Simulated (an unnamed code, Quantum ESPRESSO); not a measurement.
# The work function of Ca(111), 5 layers, level by level, part 3 of 6

Wanted: work functions and the surface dipole of Ca(111), 5 layers at several levels, with their cost.

Quantum ESPRESSO 7.5; plane-wave DFT, PBE, GBRV ultrasoft pseudopotentials; cross-check by the unnamed code with PAW datasets.

So far. Step 6 (Density by pp.x): The density integrates to 50.000 electrons, as the 50 of the input ask. Step 7 (Projections on atomic orbitals): The atomic orbitals miss 1.6 % of the occupied states; for empty states the projections can miss much more.

**8. Ground state: open boundaries by the effective screening medium**

The effective screening medium with bc1 puts vacuum on both sides and removes the images along the normal. The slab must sit about z = 0, symmetry is kept, and the .esm1 file holds the planar potential.

esm.in

```
&control
  prefix = 'esm'
  outdir = './out'
  pseudo_dir = './pseudo'
  calculation = 'scf'
  tprnfor = .true.
/
&system
  ibrav = 0
  nat = 5
  ntyp = 1
  ecutwfc = 40
  ecutrho = 200
  occupations = 'smearing'
  smearing = 'mv'
  degauss = 0.02
  assume_isolated = 'esm'
  esm_bc = 'bc1'
/
&electrons
  conv_thr = 1e-07
  mixing_beta = 0.4
  electron_maxstep = 120
  mixing_mode = 'local-TF'
/
ATOMIC_SPECIES
  Ca  40.0780  ca_pbe_v1.uspp.F.UPF
CELL_PARAMETERS angstrom
  3.94565583902094 0.00000000000000 0.00000000000000
  1.97282791951047 3.41703819118253 0.00000000000000
  0.00000000000000 0.00000000000000 28.88645800831245
ATOMIC_POSITIONS crystal
  Ca  0.666666666700 0.666666666700 -0.220115510000
  Ca  0.000000000000 0.000000000000 -0.111521456900
  Ca  0.333333333300 0.333333333300 0.000000000000
  Ca  0.666666666700 0.666666666700 0.111521456900
  Ca  0.000000000000 0.000000000000 0.220115510000
K_POINTS automatic
  6 6 1 0 0 0
```

Launch:

```console
$ OMP_NUM_THREADS=1 mpirun -n 4 pw.x -nk 2 -in esm.in > esm.out
```

What it wrote:

```text
[banner, memory and clock lines left out]
Program PWSCF v.7.5 starts
[citation notice left out]

[...]
Message from routine setup:
[...]
bravais-lattice index     =            0
     lattice parameter (alat)  =       7.4562  a.u.
     unit-cell volume          =    2628.2092 (a.u.)^3
     number of atoms/cell      =            5
     number of atomic types    =            1
     number of electrons       =        50.00
     number of Kohn-Sham states=           30
     kinetic-energy cutoff     =      40.0000  Ry
     charge density cutoff     =     200.0000  Ry
     scf convergence threshold =      1.0E-07
     mixing beta               =       0.4000
     number of iterations used =            8  local-TF  mixing
     Exchange-correlation= SLA  PW   PBE  PBE
                           (   1   4   3   4   0   0   0)

     Effective Screening Medium Method
     Boundary Conditions: Vacuum-Slab-Vacuum
     total charge in unit cell        =   0.0000
     grid points for fit at edges     =        4

[...]
PseudoPot. # 1 for Ca read from file:
     ./pseudo/ca_pbe_v1.uspp.F.UPF
     Pseudo is Ultrasoft + core correction, Zval = 10.0
     Generated by new atomic code, or converted to UPF format
     Using radial grid of  845 points,  6 beta functions with:
                l(1) =   0
                l(2) =   0
                l(3) =   1
                l(4) =   1
                l(5) =   2
                l(6) =   2
     Q(r) pseudized with  8 coefficients,  rinner =    1.500   1.500   1.500
                                                       1.500   1.500

     atomic species   valence    mass     pseudopotential
     Ca               10.00    40.07800     Ca( 1.00)

     12 Sym. Ops., with inversion, found ( 6 have fractional translation)

[...]
number of k points=     7  Marzari-Vanderbilt smearing, width (Ry)=  0.0200
[...]
Dense  grid:   125393 G-vectors     FFT dimensions: (  36,  36, 250)

     Smooth grid:    89313 G-vectors     FFT dimensions: (  30,  30, 225)

     Initial potential from superposition of free atoms

     starting charge      49.9727, renormalised to      50.0000

     negative rho (up, down):  1.949E-05 0.000E+00
     Starting wfcs are   50 randomized atomic wfcs

     Self-consistent Calculation

     iteration #  1     ecut=    40.00 Ry     beta= 0.40
     Davidson diagonalization with overlap
     ethr =  1.00E-02,  avg # of iterations =  1.0

     Threshold (ethr) on eigenvalues was too large:
     Diagonalizing with lowered threshold

     Davidson diagonalization with overlap
     c_bands:  1 eigenvalues not converged
     ethr =  7.41E-04,  avg # of iterations = 11.3

     total energy              =    -374.54195969 Ry
     estimated scf accuracy    <       0.55492863 Ry

     iteration #  2     ecut=    40.00 Ry     beta= 0.40
[...]
total energy              =    -374.47982839 Ry
     estimated scf accuracy    <       0.38851237 Ry

     iteration #  3     ecut=    40.00 Ry     beta= 0.40
[...]
total energy              =    -374.50978772 Ry
     estimated scf accuracy    <       0.03179632 Ry

     iteration #  4     ecut=    40.00 Ry     beta= 0.40
[...]
c_bands:  2 eigenvalues not converged
     c_bands:  2 eigenvalues not converged
     c_bands:  3 eigenvalues not converged
     c_bands:  1 eigenvalues not converged
[...]
total energy              =    -374.56549842 Ry
     estimated scf accuracy    <       0.04350021 Ry

     iteration #  5     ecut=    40.00 Ry     beta= 0.40
[...]
total energy              =    -374.57698906 Ry
     estimated scf accuracy    <       0.03889651 Ry

     iteration #  6     ecut=    40.00 Ry     beta= 0.40
[...]
total energy              =    -374.55569723 Ry
     estimated scf accuracy    <       0.06284801 Ry

[...]
iteration # 24     ecut=    40.00 Ry     beta= 0.40
[...]
negative rho (up, down):  1.540E-05 0.000E+00

[...]
total energy              =    -374.56675844 Ry
     estimated scf accuracy    <       0.00000027 Ry

     iteration # 25     ecut=    40.00 Ry     beta= 0.40
[...]
negative rho (up, down):  2.124E-05 0.000E+00

[...]
total energy              =    -374.56675411 Ry
     estimated scf accuracy    <       0.00000012 Ry

     iteration # 26     ecut=    40.00 Ry     beta= 0.40
[...]
negative rho (up, down):  1.761E-05 0.000E+00

[...]
total energy              =    -374.56675690 Ry
     estimated scf accuracy    <       0.00000016 Ry

     iteration # 27     ecut=    40.00 Ry     beta= 0.40
[...]
negative rho (up, down):  1.386E-05 0.000E+00

[...]
End of self-consistent calculation

          k = 0.0000 0.0000 0.0000 ( 11251 PWs)   bands (ev):

   -45.4416 -45.4416 -45.0803 -45.0432 -45.0427 -26.4778 -26.4778 -26.3403
   -26.3403 -26.3403 -26.3403 -26.0974 -26.0339 -26.0114 -26.0114 -26.0038
   -25.9740 -25.9740 -25.9730 -25.9730  -6.8718  -6.5533  -5.9638  -5.1989
    -4.4198  -3.0571  -2.6426  -2.2235  -1.7388  -1.2059

          k = 0.0000 0.1925 0.0000 ( 11287 PWs)   bands (ev):

   -45.4397 -45.4397 -45.0782 -45.0412 -45.0408 -26.4743 -26.4743 -26.3639
   -26.3639 -26.3460 -26.3460 -26.0907 -26.0450 -26.0213 -26.0175 -26.0084
   -25.9967 -25.9930 -25.9797 -25.9783  -6.4681  -6.1572  -5.5791  -4.8262
    -4.0500  -2.9703  -2.4914  -2.1131  -1.7399  -1.3439

[...]
the Fermi energy is    -2.9599 ev

!    total energy              =    -374.56676011 Ry
     estimated scf accuracy    <       0.00000007 Ry
     smearing contrib. (-TS)   =      -0.00561796 Ry
     internal energy E=F+TS    =    -374.56114215 Ry

     The total energy is F=E-TS. E is the sum of the following terms:
     one-electron contribution =    6250.86003145 Ry
     hartree contribution      =   -3138.73315016 Ry
     xc contribution           =     -58.80155775 Ry
     ewald contribution        =   -3427.88646568 Ry

     convergence has been achieved in  27 iterations

     negative rho (up, down):  1.386E-05 0.000E+00

     Forces acting on atoms (cartesian axes, Ry/au):

     atom    1 type  1   force =     0.00000000    0.00000000    0.00042916
     atom    2 type  1   force =    -0.00000000   -0.00000000    0.00094665
     atom    3 type  1   force =    -0.00000000    0.00000000    0.00000000
     atom    4 type  1   force =     0.00000000    0.00000000   -0.00094665
     atom    5 type  1   force =    -0.00000000   -0.00000000   -0.00042916

     Total force =     0.001470     Total SCF correction =     0.000820
     SCF correction compared to forces is large: reduce conv_thr to get better values

[...]
```

This step gave:

| Item | Value |
| --- | --- |
| Fermi energy | -2.960 eV |
| vacuum line at the lower end of the cell, over the Fermi level | 2.960 eV |
| vacuum line at the upper end of the cell, over the Fermi level | 2.960 eV |

The potential energy, planar mean oscillates, so the rows of the table below give means over windows of 3.12 Å about each position, cut where the curve ends. Its maxima inside the range that stand out by 2 % of the span (Å: eV): -4.7: 1.46, -1.6: 1.68, 1.6: 1.68, 4.7: 1.46. Its minima: -6.4: -11.5, -3.2: -11.4, 0.0: -11.4, 3.2: -11.4, 6.4: -11.5.

Electrostatic potential energy of an electron; zero at the Fermi level. The potential energy, planar mean by z; means over each step:

| z (Å) | potential energy, planar mean (eV) |
| --- | --- |
| -12.88 | 2.96 |
| -9.76 | 2.80 |
| -6.64 | -3.62 |
| -3.52 | -3.43 |
| -0.40 | -3.39 |
| 2.72 | -3.37 |
| 5.84 | -3.59 |
| 8.96 | 2.30 |
| 12.08 | 2.96 |

The vacuum levels are read from the outermost 0.7 Å of the cell on either side.

The run needed 27 iterations to bring the estimated error under 1e-07 Ry; the largest force on any atom, held or free, is 0.02 eV/Å.

The upper level is 2.960 eV against 2.958 eV from the periodic run.

**9. Self-consistent run: PW91, GBRV ultrasoft**

The geometry stays; functional or pseudopotentials change.

Level of this step: plane-wave DFT, PW91, GBRV ultrasoft pseudopotentials made under PBE (Quantum ESPRESSO 7.5). input_dft overrides the functional of the files.

gbrv-pw91.in

```
&control
  prefix = 'gbrv-pw91'
  outdir = './out'
  pseudo_dir = './pseudo'
  calculation = 'scf'
  tprnfor = .true.
/
&system
  ibrav = 0
  nat = 5
  ntyp = 1
  ecutwfc = 40
  ecutrho = 200
  input_dft = 'pw91'
  occupations = 'smearing'
  smearing = 'mv'
  degauss = 0.02
/
&electrons
  conv_thr = 1e-07
  mixing_beta = 0.4
  electron_maxstep = 120
  mixing_mode = 'local-TF'
/
ATOMIC_SPECIES
  Ca  40.0780  ca_pbe_v1.uspp.F.UPF
CELL_PARAMETERS angstrom
  3.94565583902094 0.00000000000000 0.00000000000000
  1.97282791951047 3.41703819118253 0.00000000000000
  0.00000000000000 0.00000000000000 28.88645800831245
ATOMIC_POSITIONS crystal
  Ca  0.666666666700 0.666666666700 0.279884490000
  Ca  0.000000000000 0.000000000000 0.388478543100
  Ca  0.333333333300 0.333333333300 0.500000000000
  Ca  0.666666666700 0.666666666700 0.611521456900
  Ca  0.000000000000 0.000000000000 0.720115510000
K_POINTS automatic
  6 6 1 0 0 0
```

Launch:

```console
$ OMP_NUM_THREADS=1 mpirun -n 4 pw.x -nk 2 -in gbrv-pw91.in > gbrv-pw91.out
```

What it wrote:

```text
[banner, memory and clock lines left out]
Program PWSCF v.7.5 starts
[citation notice left out]

[...]
Message from routine setup:
[...]
bravais-lattice index     =            0
     lattice parameter (alat)  =       7.4562  a.u.
     unit-cell volume          =    2628.2092 (a.u.)^3
     number of atoms/cell      =            5
     number of atomic types    =            1
     number of electrons       =        50.00
     number of Kohn-Sham states=           30
     kinetic-energy cutoff     =      40.0000  Ry
     charge density cutoff     =     200.0000  Ry
     scf convergence threshold =      1.0E-07
     mixing beta               =       0.4000
     number of iterations used =            8  local-TF  mixing
     Exchange-correlation= PW91
                           (   1   4   2   2   0   0   0)

[...]
PseudoPot. # 1 for Ca read from file:
     ./pseudo/ca_pbe_v1.uspp.F.UPF
     Pseudo is Ultrasoft + core correction, Zval = 10.0
     Generated by new atomic code, or converted to UPF format
     Using radial grid of  845 points,  6 beta functions with:
                l(1) =   0
                l(2) =   0
                l(3) =   1
                l(4) =   1
                l(5) =   2
                l(6) =   2
     Q(r) pseudized with  8 coefficients,  rinner =    1.500   1.500   1.500
                                                       1.500   1.500

     atomic species   valence    mass     pseudopotential
     Ca               10.00    40.07800     Ca( 1.00)

     12 Sym. Ops., with inversion, found ( 6 have fractional translation)

[...]
number of k points=     7  Marzari-Vanderbilt smearing, width (Ry)=  0.0200
[...]
Dense  grid:   125393 G-vectors     FFT dimensions: (  36,  36, 250)

     Smooth grid:    89313 G-vectors     FFT dimensions: (  30,  30, 225)

     Initial potential from superposition of free atoms

     starting charge      49.9727, renormalised to      50.0000

     negative rho (up, down):  1.949E-05 0.000E+00
     Starting wfcs are   50 randomized atomic wfcs

     Self-consistent Calculation

     iteration #  1     ecut=    40.00 Ry     beta= 0.40
     Davidson diagonalization with overlap
     ethr =  1.00E-02,  avg # of iterations =  2.9

     total energy              =    -374.77825934 Ry
     estimated scf accuracy    <       0.58064064 Ry

     iteration #  2     ecut=    40.00 Ry     beta= 0.40
[...]
total energy              =    -374.77520261 Ry
     estimated scf accuracy    <       0.46403920 Ry

     iteration #  3     ecut=    40.00 Ry     beta= 0.40
[...]
total energy              =    -374.79815499 Ry
     estimated scf accuracy    <       0.02478554 Ry

     iteration #  4     ecut=    40.00 Ry     beta= 0.40
[...]
total energy              =    -374.80128343 Ry
     estimated scf accuracy    <       0.02403069 Ry

     iteration #  5     ecut=    40.00 Ry     beta= 0.40
[...]
total energy              =    -374.79930925 Ry
     estimated scf accuracy    <       0.12573004 Ry

     iteration #  6     ecut=    40.00 Ry     beta= 0.40
[...]
total energy              =    -374.80226552 Ry
     estimated scf accuracy    <       0.01626212 Ry

[...]
iteration # 13     ecut=    40.00 Ry     beta= 0.40
[...]
total energy              =    -374.80096809 Ry
     estimated scf accuracy    <       0.00005531 Ry

     iteration # 14     ecut=    40.00 Ry     beta= 0.40
[...]
negative rho (up, down):  1.478E-04 0.000E+00

[...]
total energy              =    -374.80097526 Ry
     estimated scf accuracy    <       0.00000662 Ry

     iteration # 15     ecut=    40.00 Ry     beta= 0.40
[...]
negative rho (up, down):  3.996E-05 0.000E+00

[...]
total energy              =    -374.80097726 Ry
     estimated scf accuracy    <       0.00001023 Ry

     iteration # 16     ecut=    40.00 Ry     beta= 0.40
[...]
negative rho (up, down):  1.389E-05 0.000E+00

[...]
End of self-consistent calculation

          k = 0.0000 0.0000 0.0000 ( 11251 PWs)   bands (ev):

   -41.0177 -41.0177 -40.6642 -40.6254 -40.6250 -22.0566 -22.0566 -21.9180
   -21.9180 -21.9180 -21.9180 -21.6830 -21.6185 -21.5975 -21.5975 -21.5889
   -21.5584 -21.5584 -21.5574 -21.5574  -2.4289  -2.1098  -1.5222  -0.7596
     0.0164   1.3908   1.7916   2.2007   2.6785   3.2046

          k = 0.0000 0.1925 0.0000 ( 11287 PWs)   bands (ev):

   -41.0157 -41.0157 -40.6621 -40.6235 -40.6231 -22.0532 -22.0531 -21.9416
   -21.9416 -21.9236 -21.9236 -21.6763 -21.6306 -21.6065 -21.6036 -21.5933
   -21.5811 -21.5776 -21.5641 -21.5627  -2.0249  -1.7133  -1.1370  -0.3863
     0.3868   1.4739   1.9409   2.3095   2.6761   3.0201

[...]
the Fermi energy is     1.4774 ev

!    total energy              =    -374.80097824 Ry
     estimated scf accuracy    <       0.00000009 Ry
     smearing contrib. (-TS)   =      -0.00565075 Ry
     internal energy E=F+TS    =    -374.79532748 Ry

     The total energy is F=E-TS. E is the sum of the following terms:
     one-electron contribution =   -1436.98749889 Ry
     hartree contribution      =     713.41191120 Ry
     xc contribution           =     -59.04113035 Ry
     ewald contribution        =     407.82139055 Ry

     convergence has been achieved in  16 iterations

     negative rho (up, down):  1.389E-05 0.000E+00

     Forces acting on atoms (cartesian axes, Ry/au):

     atom    1 type  1   force =     0.00000000    0.00000000    0.00075496
     atom    2 type  1   force =    -0.00000000    0.00000000    0.00084701
     atom    3 type  1   force =     0.00000000    0.00000000    0.00000000
     atom    4 type  1   force =     0.00000000    0.00000000   -0.00084701
     atom    5 type  1   force =    -0.00000000    0.00000000   -0.00075496

     Total force =     0.001605     Total SCF correction =     0.000479
     SCF correction compared to forces is large: reduce conv_thr to get better values

[...]
```

Numbers from this step:

```
free energy  : -5099.4271 eV
Fermi energy : 1.477 eV
```

**10. Electrostatic potential**

gbrv-pw91.pot.in

```
&inputpp
  prefix = 'gbrv-pw91'
  outdir = './out'
  filplot = 'gbrv-pw91.pot.dat'
  plot_num = 11
/
```

Launch:

```console
$ OMP_NUM_THREADS=1 mpirun -n 4 pp.x -in gbrv-pw91.pot.in > gbrv-pw91.pot.out
```

Numbers from this step:

| Item | Value |
| --- | --- |
| work function of the upper face | 2.962 eV |
| slope of the potential above | 0.003236 eV/Å |
| upper vacuum line continued to the top atoms, over the Fermi level | 2.945 eV |
| work function of the lower face | 2.963 eV |
| slope of the potential below | -0.002226 eV/Å |
| lower vacuum line continued to the bottom atoms, over the Fermi level | 2.950 eV |

The upper face goes from 2.958 eV (PBE, GBRV) to 2.962 eV, a change of +0.004 eV.

(Part 3 of 6 ends here.)

[Logs are printed without paths, hosts, clocks, repeated set-up lines and the standing remarks that a program may print on its own settings, such as how far it seeks lower states.]

[Hosts, paths, dates, database ids (printed as entryN), source tags and the programs' standing remarks are cut or masked in the printed files.]

[Maps of the electrostatic potential energy from the unnamed code leave out the sawtooth potential of an applied field or a dipole correction, so their vacuum need not be flat; planar profiles and work functions include it.]
